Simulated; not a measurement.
**BaZnCdP2 (built on the sites of a database entry of BaCd2P2): phonon inputs changed**

Aim: a phonon run on BaZnCdP2 (built on the sites of a database entry of BaCd2P2) at the usual settings, then tests of other inputs against it.

Main program and level: unnamed code; DFT PBEsol, scalar-relativistic, plane waves, PAW.

Most raw output is cut from this account.

The structure was built from a prototype and need not be the compound's stable phase.

### 1. Set-up

The structure is trigonal, space group P3m1 (No. 156). Conventional cell: a = 4.250 Å, b = 4.250 Å, c = 7.401 Å, α = 90.00°, β = 90.00°, γ = 120.00°. Nearest to Ba lie 6 P at 3.17 to 3.20 Å. Nearest to Zn lie 4 P at 2.56 to 2.62 Å. Nearest to Cd lie 4 P at 2.56 to 2.62 Å. Nearest to P lie 3 Cd at 2.56 Å and 1 Zn at 2.62 Å and 3 Ba at 3.20 Å. Nearest to P lie 3 Zn at 2.56 Å and 1 Cd at 2.62 Å and 3 Ba at 3.17 Å. Farther neighbours are not listed.

### 2. Zone-centre response

The cell comes from relaxations at this level that are not shown. The zone centre comes first: it holds the modes that light can see, as far as symmetry allows. The response to a homogeneous field gives the Born charges and the dielectric tensor.

File input.yaml:

```yaml
crystal:
  lattice:
    - [4.2502132279, 0.0, 0.0]
    - [-2.125106614, 3.6807926269, 0.0]
    - [0.0, 0.0, 7.4013007397]
  atoms:
    - { symbol: Ba, position: [0.0, 0.0, 0.0017844404] }
    - { symbol: Zn, position: [0.6666666667, 0.3333333333, 0.371412393] }
    - { symbol: Cd, position: [0.3333333333, 0.6666666667, 0.627865245] }
    - { symbol: P, position: [0.6666666667, 0.3333333333, 0.7250055923] }
    - { symbol: P, position: [0.3333333333, 0.6666666667, 0.2739323292] }
kpoints:
  mp_grid: { grid: [9, 9, 4] }
hamiltonian:
  xc: pbesol
scf:
  occupations: { method: fixed }
output:
  eigenvalues: true
phonons:
  method: dfpt
  dielectric: true
  rigid_motions: translations
```

Run with:

```
$ dft run input.yaml --threads 8 --pin off --max-ram 14336MiB --backend cpu --events-out ev --progress --plain --runs-dir out
```

Wall time 2.4 min (8 threads of Intel Xeon Platinum 8259CL at 2.50GHz (Skylake/Cascade Lake), shared host); peak memory 2.5 GiB; 17 min of CPU time.

This step gave:

```
gap on the k-mesh                                       : 0.5983 eV
volume per atom                                         : 23.16 Å³
sum-rule residual before enforcement                    : 1.08e-4 eV/Å²
miss of the charge sum rule                             : 0.01512 e
estimated error of the dielectric tensor                : 0.09917
estimated error of the Born charges                     : 0.05569 e
point group                                             : 3m
highest optical mode at the zone centre (no LO-TO term) : 282.9 cm⁻¹
lowest optical zone-centre mode                         : 69.42 cm⁻¹
mean high-frequency dielectric constant                 : 12.61
largest Born charge (third of the trace)                : -3.377 e
mean static dielectric constant                         : 23.02
top of the zone-centre spectrum with the field          : 296.3 cm⁻¹
```

Without the LO-TO term. Patterns of degenerate modes are one choice out of their space. Modes at Γ, with each element's share of the kinetic energy:

| mode | frequency (cm⁻¹) | symmetry | Ba % | Zn % | Cd % | P % |
| --- | --- | --- | --- | --- | --- | --- |
| 1 | 0.0 | acoustic | 36 | 17 | 30 | 16 |
| 2 | 0.0 | acoustic | 36 | 17 | 30 | 16 |
| 3 | 0.0 | acoustic | 36 | 17 | 30 | 16 |
| 4 | 69.4 | E | 10 | 20 | 52 | 18 |
| 5 | 69.4 | E | 10 | 20 | 52 | 18 |
| 6 | 89.2 | E | 51 | 42 | 3 | 4 |
| 7 | 89.2 | E | 51 | 42 | 3 | 4 |
| 8 | 113.2 | A1 | 17 | 28 | 52 | 4 |
| 9 | 135.6 | A1 | 46 | 42 | 0 | 12 |
| 10 | 182.2 | A1 | 1 | 13 | 15 | 71 |
| 11 | 203.6 | E | 3 | 20 | 0 | 78 |
| 12 | 203.6 | E | 3 | 20 | 0 | 78 |
| 13 | 270.3 | E | 0 | 0 | 16 | 84 |
| 14 | 270.3 | E | 0 | 0 | 16 | 84 |
| 15 | 282.9 | A1 | 0 | 0 | 3 | 96 |

Displacements in mode 4 (69.4 cm⁻¹), the largest set to 1:
```
Ba1  0.11 -0.40  0.00
Zn2  0.23 -0.82  0.00
Cd3 -0.28  1.00  0.00
P4  -0.21  0.74  0.00
P5   0.24 -0.86  0.00
```

Displacements in mode 8 (113.2 cm⁻¹), the largest set to 1:
```
Ba1  0.00  0.00 -0.51
Zn2  0.00  0.00 -0.96
Cd3  0.00  0.00  1.00
P4   0.00  0.00  0.24
P5   0.00  0.00  0.44
```

Before it was imposed, the acoustic sum rule was missed by 1.1e-4 eV/Å² and the charge sum rule by 0.015 e. Small misses are needed for a sound result but don't prove that mesh and cutoff are converged. The lowest optical mode is real, 69.4 cm⁻¹.

The log warns of the k mesh: “the force constants stand on the 9×9×4 k-mesh, whose period is 8.45 times the interband length at k = (0.0000, 0.0000, 0.0000), direct gap 0.598 eV, under 14: take them and everything formed from them as unconverged”.

### 3. Phonons on a q mesh

Stability and thermal properties need the whole zone. Linear response on a 2×2×2 q mesh gives force constants as far as a supercell of that size would, and the tensors from the zone-centre run are typed in so that the long-range dipole term is interpolated apart.

input.yaml, the sections that differ from step 2:

```yaml
kpoints:
  mp_grid: { grid: [10, 10, 4] }
phonons:
  method: dfpt
  qmesh: [2, 2, 2]
  temperatures: { t_max: 1000, t_step: 50 }
  qpath:
    path:
      - [[0.0, 0.0, 0.0], [0.5, 0.0, 0.0], [0.33333333, 0.33333333, 0.0], [0.0, 0.0, 0.0], [0.0, 0.0, 0.5], [0.5, 0.0, 0.5], [0.33333333, 0.33333333, 0.5], [0.0, 0.0, 0.5]]
      - [[0.5, 0.0, 0.5], [0.5, 0.0, 0.0]]
      - [[0.33333333, 0.33333333, 0.5], [0.33333333, 0.33333333, 0.0]]
    npoints: 10
  non_analytic_term:
    high_frequency_dielectric_tensor: [[12.8079, 0.0, 0.0], [0.0, 12.8079, 0.0], [0.0, 0.0, 12.2213]]
    born_effective_charges:
      - { species: Ba, tensor: [[2.4128, 0.0, 0.0], [0.0, 2.4128, 0.0], [0.0, 0.0, 4.1907]] }
      - { species: Zn, tensor: [[2.0955, 0.0, 0.0], [0.0, 2.0955, 0.0], [0.0, 0.0, 1.6565]] }
      - { species: Cd, tensor: [[1.9025, 0.0, 0.0], [0.0, 1.9025, 0.0], [0.0, 0.0, 1.3851]] }
      - { species: P, tensor: [[-3.0972, 0.0, 0.0], [0.0, -3.0972, 0.0], [0.0, 0.0, -3.7276]] }
      - { species: P, tensor: [[-3.3136, 0.0, 0.0], [0.0, -3.3136, 0.0], [0.0, 0.0, -3.5047]] }
    source: "zone-centre run at this cell"
# crystal, hamiltonian, scf, output: as in step 2
```

The job ended after 4.5 min (8 threads; peak memory 1.6 GiB).

Numbers from this step:

```yaml
gap_on_the_k_mesh: 0.5986 eV
sum_rule_residual_before_enforcement: 7.91e-5 eV/Å²
lowest_frequency_on_the_path: 0 cm⁻¹
highest_frequency_on_the_path_or_at_a_solved_wavevector: 311.2 cm⁻¹
mean_frequency: 156.5 cm⁻¹
debye_temperature_second_moment: 330 K
logarithmic_mean_frequency: 134.2 cm⁻¹
lowest_optical_zone_centre_mode: 69.48 cm⁻¹
lowest_mode_on_the_q_mesh_acoustic_modes_at_gamma_apart: 35.54 cm⁻¹
zero_point_energy_per_atom: 29.1 meV
heat_capacity_at_300_k: 23.53 J/(mol atoms K)
vibrational_entropy_at_300_k: 36.67 J/(mol atoms K)
edges_of_the_widest_gap_between_branches_on_path_and_mesh: 145.2, 182.2 cm⁻¹
```

Frequencies (cm⁻¹) solved at each irreducible wavevector; negative means imaginary. Frequencies by wavevector, by row:

```csv
q in reciprocal lattice units,star,mode 1,mode 2,mode 3,mode 4,mode 13,mode 14,mode 15
0 0 0,1,0,0,0,69.5,270.3,270.3,282.9
0 0 -0.5,1,35.5,35.5,60.5,60.5,270.4,270.4,296.5
0 -0.5 0,3,63.5,76.5,80.4,82.6,264.8,287.7,311.2
0 -0.5 -0.5,3,61.6,67.9,74.4,81.1,262.3,288.3,310.9
```

Symmetry leaves 4 wavevectors to solve. The lowest mode among them, the acoustic zeros apart, lies at q = (0, 0, -0.5) and is real, 35.5 cm⁻¹.

### 4. Test: a supercell key

The change under test: a supercell key. Against the base run the input also has no typed dielectric and Born tensors, no q mesh, a 9×9×4 k mesh and a cap on SCF iterations.

input.yaml, the sections that differ from step 3:

```yaml
kpoints:
  mp_grid: { grid: [9, 9, 4] }
scf:
  occupations: { method: fixed }
  max_iter: 50
phonons:
  method: dfpt
  supercell: [2, 2, 2]
# crystal, hamiltonian, output: as in step 3
```

Run time: 0.03 s. Hardware: 8 threads; peak memory 0.044 GiB.

The program refused the input before any cycle.

The program's message: “Error: invalid value for `phonons.supercell`: set with method: dfpt — a finite-displacement knob: the key is read under method: fd alone, which displaces atoms in that supercell; dfpt displaces nothin …”

The fault put into the input: a supercell asked of linear response.

### 5. Test: a typed displacement of 0.002 Å

The change under test: a typed displacement of 0.002 Å. A short step drowns in force noise and a long one picks up anharmonic terms. Against the base run the input also has finite displacements, to which this key belongs, in place of linear response, in the unit cell, no typed dielectric and Born tensors and a 9×9×4 k mesh.

Edit input.yaml of step 4 so:

```diff
@@ -17,3 +17,2 @@
   occupations: { method: fixed }
-  max_iter: 50
 output:
@@ -21,3 +20,4 @@
 phonons:
-  method: dfpt
-  supercell: [2, 2, 2]
+  method: fd
+  supercell: [1, 1, 1]
+  amplitude: 0.002
```

Run time: 32 s. Hardware: 8 threads; peak memory 0.81 GiB; 4 min of CPU time.

This step gave:

```
gap on the k-mesh                    : 0.5983 eV
sum-rule residual before enforcement : 1.98e-4 eV/Å²
lowest optical zone-centre mode      : 69.42 cm⁻¹
```

Without the LO-TO term. Patterns of degenerate modes are one choice out of their space. The modes at Γ (shares of kinetic energy by element, %):

(Unchanged from step 2.)

With finite displacements and a typed displacement of 0.002 Å in place of linear response, the modes at Γ move by less than 0.1 cm⁻¹.

### 6. Summary of results

```yaml
highest_optical_mode_at_the_zone_centre_no_lo_to_term_base: 283 cm⁻¹
lowest_optical_zone_centre_mode_base: 69.5 cm⁻¹
highest_optical_mode_at_the_zone_centre_no_lo_to_term_a_typed_displacement_of_0p002_a: 283 cm⁻¹
lowest_optical_zone_centre_mode_a_typed_displacement_of_0p002_a: 69.4 cm⁻¹
```

What this shows: With a supercell key the run was refused at the start: a supercell asked of linear response. With finite displacements and a typed displacement of 0.002 Å in place of linear response, the modes at Γ move by less than 0.1 cm⁻¹. With the field response the log warns that the k mesh is coarse for the force constants too, so the frequencies may not be converged. The q mesh stands for a supercell only 8.5 Å across, so branches between the solved wavevectors are rough. The program warns that the interpolation holds no quadrupole term, so branches close to Γ can be off in this crystal. In at least one run the field response is not settled by the k meshes in reach, so its dielectric tensor, Born charges and longitudinal modes are rough. Spin-orbit coupling is left out, which can matter for the heavy elements here. The starting cell was built on a prototype and not taken from a measurement, so the phase need not exist. These are harmonic frequencies at zero temperature: anharmonic shifts, linewidths and thermal expansion are left out.

[Logs are printed without paths, hosts, clocks, repeated set-up lines and the standing remarks that a program may print on its own settings, such as how far it seeks lower states.]

[Hosts, paths, dates, database ids (printed as entryN), source tags and the programs' standing remarks are cut or masked in the printed files.]
